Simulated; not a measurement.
# 1T-ZnF2 monolayer in a perpendicular field, part 2 of 2

Aim: how the 1T-ZnF2 monolayer screens a field along its normal, and what the field does to its bands. A positive field points along +c.

Plane-wave DFT, PBE-D3(BJ), built-in PAW.

So far, gap on the k-mesh (eV): step 2 (relaxing the slab) 4.56.

### Step 3. Single point, field 0, start network

A sawtooth potential applies the field, turning back in the middle of the vacuum. With the dipole correction the typed value is the field outside the slab. The induced dipole is small, so the SCF threshold is tight.

The cell differs from the one that the last finished run ended in (c 35.175 → 19.972 Å).

input.yaml reads:

```yaml
crystal:
  lattice:
    - [3.1593111082, 0.0, 0.0]
    - [-1.5796555541, 2.7360436782, 0.0]
    - [0.0, 0.0, 19.9717186726]
  atoms:
    - { symbol: F, position: [0.6666666667, 0.3333333333, 0.450637231] }
    - { symbol: Zn, position: [0.0, 0.0, 0.5] }
    - { symbol: F, position: [0.3333333333, 0.6666666667, 0.549362769] }
kpoints:
  mp_grid: { grid: [24, 24, 1] }
  band_path:
    path: [[0, 0, 0], [0.5, 0, 0], [0.33333333, 0.33333333, 0], [0, 0, 0]]
    npoints: 16
hamiltonian:
  xc: pbe
  dispersion: d3bj
scf:
  occupations: { method: fermi_dirac, width: 0.02585 }
  convergence: { dr2_threshold: 1.0e-10 }
efield:
  axis: 3
  dipole_correction: true
  ramp_position: 0.97
  ramp_width: 0.06
  amplitude: 0
output:
  dos: { projected: true, e_range: [-6, 5] }
  write_potential: true
  write_density: true
  volumetric_format: npy
  elf: true
```

The run is started by

```console
dft run input.yaml --threads 2 --pin off --max-ram 3072MiB --backend cpu --events-out ev --progress --plain --runs-dir out
```

Numbers of over 12 decimals in the logs are rounded to 6 here.

Output:

```text
[...]
Crystal: 3 atoms, lattice volume = 172.636 Å³
Basis set: ecut = 420 eV, 3355 PW (Γ)
Bands: 17, of which v1, the nominal top of the filled ones, is band 13 counted from 1 (12 counted from 0)
Symmetry: 6 space group operations
k-points: 61 of 576 (time reversal used)
[...]
SCF iter   1: F=—  HF=-4937.125651 eV  |F-HF|=—  |Δ(HF+E_count)|=         —  Δρ=6.81e-4  dr2=5.30e-3  ethr=1.77e-3  p=0.000 e·Å  D=7.97e-14 V/Å  ΔV_dip=-0.00 eV  dr2_dipole=4.30e-10  V_vac-E_F(+/−)=6.25/6.25 eV  ⟨swp⟩=7.3  Hψ=6589  notcnv=0
efield: sawtooth ramp at fractional position 0.9700 (set: `efield.ramp_position`, or a place that a band, a saddle search or an elastic batch's reference lends), width 0.0600; the density the first Hamiltonian is built on has a dipole p = 0.000 e·Å; the dipole correction subtracts the counter field D = 7.97e-14 V/Å, which shifts the + side's vacuum level by -0.00 eV against the − side's; the planar-averaged density in the ramp window peaks in size at 7.4e-6 e/Å³
[...]
SCF iter   2: F=—  HF=-4937.125537 eV  |F-HF|=—  |Δ(HF+E_count)|=   1.14e-4  Δρ=4.50e-4  dr2=7.80e-4  ethr=2.04e-5  p=0.000 e·Å  D=1.50e-5 V/Å  ΔV_dip=-0.00 eV  dr2_dipole=1.13e-9  V_vac-E_F(+/−)=6.55/6.55 eV  ⟨swp⟩=3.2  Hψ=2685  notcnv=0
[...]
SCF iter   9: F=-4937.126313 eV  HF=-4937.126313 eV  |F-HF|=4.64e-11  |Δ(HF+E_count)|=   1.33e-9  Δρ=1.94e-7  dr2=3.45e-11  ethr=1.00e-12  p=0.000 e·Å  D=5.00e-8 V/Å  ΔV_dip=-0.00 eV  dr2_dipole=1.82e-16  V_vac-E_F(+/−)=6.74/6.74 eV  ⟨swp⟩=5.6  Hψ=3767  notcnv=0
SCF 1 converged in 9 iterations: F = -4937.126313 eV  dr2 = 3.45e-11
[...]
NSCF: frozen V_eff on 49 k-points
efield: sawtooth ramp at fractional position 0.9700 (kept from the solve that this one continues, or follows in the run), width 0.0600; the density the first Hamiltonian is built on has a dipole p = 0.000 e·Å; the dipole correction subtracts the counter field D = 5.00e-8 V/Å, which shifts the + side's vacuum level by -0.00 eV against the − side's; the planar-averaged density in the ramp window peaks in size at 5.9e-6 e/Å³
[...]
SCF converged after 9 iterations
Free energy (F): -4937.126313 eV
[...]
Internal energy: -4937.126313 eV  (E = F + TS)
E sigma→0 (E₀):  -4937.126313 eV
Fermi energy:    -4.262330 eV
Dipole field:    D = 0.000000 V/Å  (p = 0.000000 e·Å, saw-weighted, corrected)
Work function:   Φ+ = 6.7379 eV   Φ− = 6.7381 eV
Levels:          The Fermi level and band energies are counted from a zero that moves with the ramp; work functions are not
[...]
--- Band table (eV; the first three rows and the last of 61) ---
  k-point 0: bands = [... 9 lower, -8.0630, -7.7820, -6.5822, -6.5822, -2.0216, 1.2509, 2.2770, 2.8489]
  k-point 1: bands = [... 9 lower, -8.0329, -7.7691, -6.6124, -6.5873, -1.9588, 1.2948, 2.3104, 2.8877]
  k-point 2: bands = [... 9 lower, -7.9949, -7.7331, -6.6994, -6.6014, -1.7768, 1.4234, 2.4103, 3.0036]
  k-point 60: bands = [... 9 lower, -8.4837, -8.4837, -6.9101, -6.9101, 2.3891, 5.8476, 5.8476, 5.9469]
```

It took 15 s on 2 threads of Intel Xeon at 2.70GHz, shared host; peak memory 0.53 GiB.

The column dr2 measures how far the density is from self-consistency, as an energy; F and HF (Harris–Foulkes) agree once it is small.

This step gave:

- gap on the k-mesh: 4.561 eV
- dipole along the normal: 2.90e-8 e·Å
- gap along the path: 4.561 eV
- smallest direct gap along the path: 4.561 eV
- ionisation energy, upper face: 9.058 eV
- electron affinity, upper face: 4.497 eV
- gap, the smaller of path and mesh: 4.561 eV

Running mean over a fixed 2.5 Å (it still follows the layers) of the planar mean; the ramp of the sawtooth is left out. Table of electron's electrostatic potential energy less the Fermi level by z:

```csv
z (Å),electron's electrostatic potential energy less the Fermi level (eV)
2.81,6.74
3.25,6.74
3.55,6.74
3.99,6.74
4.29,6.74
4.73,6.74
5.18,6.74
5.47,6.74
5.92,6.74
6.36,6.73
6.66,6.71
7.10,6.56
7.40,6.06
7.84,4.38
8.28,2.07
8.58,0.416
9.02,-2.19
9.47,-4.51
9.76,-5.63
10.21,-5.63
10.50,-4.51
10.95,-2.19
11.39,0.416
11.69,2.07
12.13,4.38
12.57,6.06
12.87,6.56
13.31,6.71
13.61,6.73
14.05,6.74
14.50,6.74
14.79,6.74
15.24,6.74
15.68,6.74
15.98,6.74
16.42,6.74
16.72,6.74
17.16,6.74
```

The density of states has structure finer than the step of the table below, so its rows give means over 0.25 eV, whole bins alone (the curve runs from -6 to 4.23 eV). Peaks (eV: height): -5.640: 10.5, -5.420: 9.80, -4.730: 8.72, -4.290: 9.66, -3.350: 9.18, -2.660: 21.2, -2.390: 11.5.

The density of states by energy, zero at the Fermi level of the run, which the smearing sets inside the gap; means over each step:

energy (eV), density of states (states/eV a cell) and a bar:
```
    -5.75        3.9 ###############
    -5.50        8.0 ##############################
    -5.25        4.9 ##################
    -5.00        3.5 #############
    -4.75        6.1 #######################
    -4.50        3.9 ##############
    -4.25        5.9 ######################
    -4.00        4.7 ##################
    -3.75        4.4 ################
    -3.50        2.7 ##########
    -3.25        1.1 ####
    -3.00        0.1 
    -2.75        7.7 #############################
    -2.50        6.7 #########################
    -2.25        0.9 ####
    -2.00        0.0 
    -1.75        0.0 
    -1.50        0.0 
    -1.25        0.0 
    -1.00        0.0 
    -0.75        0.0 
    -0.50        0.0 
    -0.25        0.0 
     0.00        0.0 
     0.25        0.0 
     0.50        0.0 
     0.75        0.0 
     1.00        0.0 
     1.25        0.0 
     1.50        0.0 
     1.75        0.0 
     2.00        0.0 
     2.25        0.1 
     2.50        0.2 #
     2.75        0.2 #
     3.00        0.2 #
     3.25        0.3 #
     3.50        0.3 #
     3.75        0.3 #
     4.00        0.3 #
```

Projected DOS per atom over height of the atomic layer and energy from the Fermi level. Layers: F Zn F from below.

Values in states/eV, 22 rows by 3 columns, each cell a mean:
```
0.04 0.23 0.04
0.04 0.20 0.04
0.03 0.18 0.03
0.03 0.16 0.03
0.01 0.04 0.01
0.00 0.00 0.00
0.00 0.00 0.00
0.00 0.00 0.00
0.00 0.00 0.00
0.00 0.00 0.00
0.00 0.00 0.00
0.00 0.00 0.00
0.00 0.00 0.00
0.00 0.00 0.00
2.38 2.14 2.38
0.57 0.51 0.57
0.99 0.14 0.99
1.97 1.03 1.97
1.38 2.05 1.38
0.63 3.77 0.63
0.77 4.10 0.77
0.90 2.64 0.90
```
Columns: height of the atomic layer (Å) from 9 to 11.0; rows upwards: energy from the Fermi level (eV) from -5.96 to 4.21.

Electronic bands along the path, in eV, zero at the Fermi level of the run, which the smearing sets inside the gap:

```csv
point,band 10,band 11,band 12,band 13,band 14,band 15,band 16,band 17
Γ,-3.80,-3.52,-2.32,-2.32,2.24,5.51,6.54,7.11
halfway,-3.96,-3.40,-2.88,-2.40,4.02,6.86,7.72,8.32
M,-4.61,-3.91,-2.66,-2.36,6.14,8.00,9.76,10.64
halfway,-4.23,-4.00,-2.65,-2.54,6.37,8.67,9.93,10.96
K,-4.22,-4.22,-2.65,-2.65,6.65,10.11,10.11,10.21
halfway,-4.02,-3.44,-2.81,-2.54,4.48,7.28,8.09,8.69
Γ,-3.80,-3.52,-2.32,-2.32,2.24,5.51,6.54,7.11
```

Valence density in the ca plane at fractional y = 0.000, with atoms of Zn within 0.2 Å of it. It is the smooth field of the valence electrons, not physical close to the nuclei.

Ten steps, logarithmic in the rise over the least value, from '0' (0 e/Å³) to '9' (28 e/Å³), each cell a mean:
```
00000000000000000000015884100000000000000000
00000000000000000000012332100000000000000000
00000000000000000000111111100000000000000000
00000000000000000000111001110000000000000000
00000000000000000000111111110000000000000000
00000000000000000000011211100000000000000000
00000000000000000000013653100000000000000000
00000000000000000000016995100000000000000000
```
Columns run along c (16.0 Å, from fractional 0.07 to 0.88 of the cell), rows up along a (3.2 Å). Atoms in or near the plane, at fractional coordinates: Zn at (0.50, 0.00).

ELF in the ca plane at fractional y = 0.000, with atoms of Zn within 0.2 Å of it. It is the smooth field of the valence electrons, not physical close to the nuclei.

Values, 5 rows by 16 columns, each cell a mean:
```
0.00 0.00 0.00 0.00 0.00 0.00 0.01 0.07 0.05 0.09 0.02 0.00 0.00 0.00 0.00 0.00
0.00 0.00 0.00 0.00 0.00 0.00 0.07 0.27 0.11 0.23 0.17 0.01 0.00 0.00 0.00 0.00
0.00 0.00 0.00 0.00 0.00 0.00 0.13 0.47 0.14 0.40 0.28 0.02 0.00 0.00 0.00 0.00
0.00 0.00 0.00 0.00 0.00 0.00 0.04 0.16 0.10 0.15 0.10 0.01 0.00 0.00 0.00 0.00
0.00 0.00 0.00 0.00 0.00 0.00 0.01 0.08 0.03 0.09 0.02 0.00 0.00 0.00 0.00 0.00
```
Columns run along c (16.0 Å, from fractional 0.07 to 0.88 of the cell), rows up along a (3.2 Å). Atoms in or near the plane, at fractional coordinates: Zn at (0.50, 0.00).

Electrostatic potential energy in the ca plane at fractional y = 0.000, with atoms of Zn within 0.2 Å of it. With pseudopotentials it is smooth inside the atoms' cores, unlike the true potential.

Ten even steps from '0' (-30 eV) to '9' (2 eV), each cell a mean:
```
99999999999999999999840000589999999999999999
99999999999999999999873114789999999999999999
99999999999999999999987778899999999999999999
99999999999999999999998888899999999999999999
99999999999999999999988888899999999999999999
99999999999999999999986446899999999999999999
99999999999999999999860001689999999999999999
99999999999999999999830000489999999999999999
```
Columns run along c (16.0 Å, from fractional 0.07 to 0.88 of the cell; values clipped at the 3rd and 97th percentile), rows up along a (3.2 Å). Atoms in or near the plane, at fractional coordinates: Zn at (0.50, 0.00).

The gap is 4.56 eV, with the valence edge 9.06 eV and the conduction edge 4.50 eV under the upper vacuum level.

### Step 4. Single point, field 0.1 V/Å

input.yaml, as its differences from that of step 3:

```diff
@@ -23,7 +23,6 @@
   dipole_correction: true
-  ramp_position: 0.97
-  ramp_width: 0.06
-  amplitude: 0
+  ramp_position: 0.9134
+  ramp_width: 0.1732
+  amplitude: 0.1
 output:
-  dos: { projected: true, e_range: [-6, 5] }
   write_potential: true
@@ -31,2 +30 @@
   volumetric_format: npy
-  elf: true
```

Output:

```text
[...]
Crystal: 3 atoms, lattice volume = 172.636 Å³
Basis set: ecut = 420 eV, 3355 PW (Γ)
Bands: 17, of which v1, the nominal top of the filled ones, is band 13 counted from 1 (12 counted from 0)
Symmetry: 6 space group operations
k-points: 61 of 576 (time reversal used)
[...]
--- Band table (eV; the first three rows and the last of 61) ---
  k-point 0: bands = [... 9 lower, -8.0635, -7.7813, -6.5821, -6.5821, -2.0226, 1.2306, 2.0907, 2.8377]
  k-point 1: bands = [... 9 lower, -8.0337, -7.7684, -6.6123, -6.5871, -1.9598, 1.2739, 2.1261, 2.8692]
  k-point 2: bands = [... 9 lower, -7.9960, -7.7322, -6.6992, -6.6013, -1.7778, 1.4009, 2.2319, 2.9635]
  k-point 60: bands = [... 9 lower, -8.4877, -8.4804, -6.9156, -6.9046, 2.3887, 5.8351, 5.8577, 5.9436]
[key lines of the parts left out:]
SCF converged after 11 iterations
Free energy (F): -4937.126870 eV
Fermi energy:    -4.262768 eV
Dipole field:    D = 0.011683 V/Å  (p = 0.011146 e·Å, saw-weighted, corrected)
```

Run time: 23 s. Hardware: 2 threads; peak memory 0.51 GiB.

The dipole is 0.0111 e·Å, and the gap 4.559 eV.

### Step 5. Atoms held, field -0.1 V/Å

input.yaml, as its differences from that of step 4:

```diff
@@ -25,3 +25,3 @@
   ramp_width: 0.1732
-  amplitude: 0.1
+  amplitude: -0.1
 output:
```

Output:

```text
[...]
Crystal: 3 atoms, lattice volume = 172.636 Å³
Basis set: ecut = 420 eV, 3355 PW (Γ)
Bands: 17, of which v1, the nominal top of the filled ones, is band 13 counted from 1 (12 counted from 0)
Symmetry: 6 space group operations
k-points: 61 of 576 (time reversal used)
[...]
--- Band table (eV; the first three rows and the last of 61) ---
  k-point 0: bands = [... 9 lower, -8.0635, -7.7813, -6.5821, -6.5821, -2.0226, 1.2306, 2.0907, 2.8377]
  k-point 1: bands = [... 9 lower, -8.0337, -7.7684, -6.6123, -6.5871, -1.9598, 1.2739, 2.1261, 2.8692]
  k-point 2: bands = [... 9 lower, -7.9960, -7.7323, -6.6992, -6.6013, -1.7778, 1.4009, 2.2319, 2.9635]
  k-point 60: bands = [... 9 lower, -8.4877, -8.4804, -6.9156, -6.9046, 2.3887, 5.8351, 5.8577, 5.9436]
[key lines of the parts left out:]
SCF converged after 11 iterations
Free energy (F): -4937.126870 eV
Fermi energy:    -4.262768 eV
Dipole field:    D = -0.011683 V/Å  (p = -0.011146 e·Å, saw-weighted, corrected)
```

The job ended after 19 s (2 threads; peak memory 0.51 GiB; 36 s of CPU time).

The dipole is -0.0111 e·Å, and the gap 4.559 eV.

### Step 6. Response, atoms held

This step: plane-wave DFT, PBE-D3(BJ), built-in PAW; response to a field along the normal, atoms held.

The dipoles give the slope, and the difference of two potentials shows where the field is screened.

Numbers from this step:

| Item | Value |
| --- | --- |
| equivalent conductor thickness p/(ε₀AE) | 2.333 Å |
| distance between the outer atoms | 1.972 Å |

The dipole of the cell by applied field:

```csv
applied field (V/Å),dipole of the cell (e·Å)
-0.1000,-0.0111
0.0000,2.9e-8
0.1000,0.0111
```

Local field over the applied field, running mean. From the potentials at -0.1 and 0.1 V/Å; running mean over 2.5 Å. Table of local field over applied field by z:

```csv
z (Å),local field over applied field
4.14,1.000
4.44,1.000
4.73,1.000
5.03,1.000
5.47,0.999
5.77,0.998
6.07,0.995
6.36,0.989
6.66,0.977
6.95,0.954
7.25,0.913
7.54,0.854
7.99,0.747
8.28,0.665
8.58,0.583
8.88,0.504
9.17,0.432
9.47,0.372
9.76,0.340
10.21,0.340
10.50,0.372
10.80,0.432
11.10,0.504
11.39,0.583
11.69,0.665
11.98,0.747
12.43,0.854
12.72,0.913
13.02,0.954
13.31,0.977
13.61,0.989
13.91,0.995
14.20,0.998
14.50,0.999
14.94,1.000
15.24,1.000
15.53,1.000
15.83,1.000
```

The induced electron density oscillates, so the rows of the table below give means over windows of 0.74 Å about each position, cut where the curve ends. Its maxima inside the range that stand out by 2 % of the span (Å: e/Å³ per V/Å): 8.43: 0.00328, 9.17: 0.00208, 10.36: 2.3e-4, 11.10: -0.00102. Its minima: 8.88: 0.00102, 9.62: -2.3e-4, 10.80: -0.00208, 11.54: -0.00328.

Electrons, planar mean, per unit field. Induced electron density against z; means over each step:

```csv
z (Å),induced electron density (e/Å³ per V/Å)
4.51,1.9e-7
5.25,1.7e-6
5.99,1.5e-5
6.73,1.2e-4
7.47,7.6e-4
8.21,0.00264
8.95,0.00168
9.69,9.6e-5
10.43,-4.5e-4
11.17,-0.00195
11.91,-0.00230
12.65,-5.3e-4
13.39,-8.0e-5
14.13,-9.9e-6
14.87,-1.1e-6
15.61,-1.4e-7
```

The smaller of the gaps on the path and on the k-mesh, counted as 0 under 0.03 eV; in a wide-gap layer a fall can come from a state in the tilted vacuum. The gap stays at 4.56 eV for applied field from -0.1 to 0.1 V/Å.

By hand: between -0.1 and 0.1 V/Å the dipole changes by 0.02229 e·Å, a slope of 0.1115 e·Å²/V. A perfect conductor of thickness t has p = ε₀AEt, so t = 180.95 × 0.1115 / 8.644 = 2.33 Å (e/ε₀ = 180.95 V·Å, A in Å²).

The induced dipole is that of a conductor 2.33 Å thick.

### Step 7. Summary of results

| Quantity | Value |
| --- | --- |
| gap without field | 4.56 eV |
| ionisation energy, upper face | 9.06 eV |
| electron affinity, upper face | 4.50 eV |
| equivalent conductor thickness, atoms held | 2.33 Å |

**Reading.** The induced dipole equals that of a perfect conductor 2.33 Å thick, while the outer atoms lie 1.97 Å apart; an out-of-plane ε follows only once a thickness t is chosen, by 1 − 1/ε = 2.33 Å / t. The gap stays within 0.01 eV of 4.56 eV over the fields run, up to 0.1 V/Å in size. Semilocal functionals give gaps that are too small, and excitons are not included.

[Logs are printed without paths, hosts, clocks, repeated set-up lines and the standing remarks that a program may print on its own settings, such as how far it seeks lower states.]

[Hosts, paths, dates, database ids (printed as entryN), source tags and the programs' standing remarks are cut or masked in the printed files.]

[Maps of the electrostatic potential energy from the program leave out the sawtooth potential of an applied field or a dipole correction, so their vacuum need not be flat; planar profiles and work functions include it.]
